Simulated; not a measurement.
Entries from a set of simulations; values are calculated unless marked as measured.

```cif
data_na3li
_symmetry_space_group_name_H-M 'P6_3/mmc'
_symmetry_Int_Tables_number 194
_cell_length_a 7.2452
_cell_length_b 7.2452
_cell_length_c 5.7871
_cell_angle_alpha 90.000
_cell_angle_beta 90.000
_cell_angle_gamma 120.000
_cell_volume 263.09
loop_
_atom_site_label
_atom_site_type_symbol
_atom_site_symmetry_multiplicity
_atom_site_Wyckoff_symbol
_atom_site_fract_x
_atom_site_fract_y
_atom_site_fract_z
_atom_site_occupancy
Na1 Na 6 h 0.82937 0.17063 0.75000 1
Li1 Li 2 d 0.66667 0.33333 0.25000 1
_calc_subject 'Na3Li, from a guessed structure to a relaxed one'
_calc_method 'DFT, PBE, plane-wave PAW, files of the set soft_1, scalar-relativistic, no spin, cell and ions relaxed at zero pressure; PAW set soft_1'
_calc_program 'unnamed code'
_calc_settings 'cutoff 420 eV, 4×4×5 k-mesh, Fermi-Dirac occupations, smearing width 0.05 eV, PAW set soft 1'
_calc_cost '1 run, 9 s in all on 4 threads of Arm Neoverse V2, shared host (the runs of this entry)'
_calc_space_group_relaxed 'P6_3/mmc'
_calc_conventional_cell 'a = 7.245, b = 7.245, c = 5.787 Å; α = 90.0°, β = 90.0°, γ = 120.0°'
_calc_volume_per_atom '32.89 Å³ (guess 39.56)'
```

[Logs are printed without paths, hosts, clocks, repeated set-up lines and the standing remarks that a program may print on its own settings, such as how far it seeks lower states.]

[Hosts, paths, dates, database ids (printed as entryN), source tags and the programs' standing remarks are cut or masked in the printed files.]
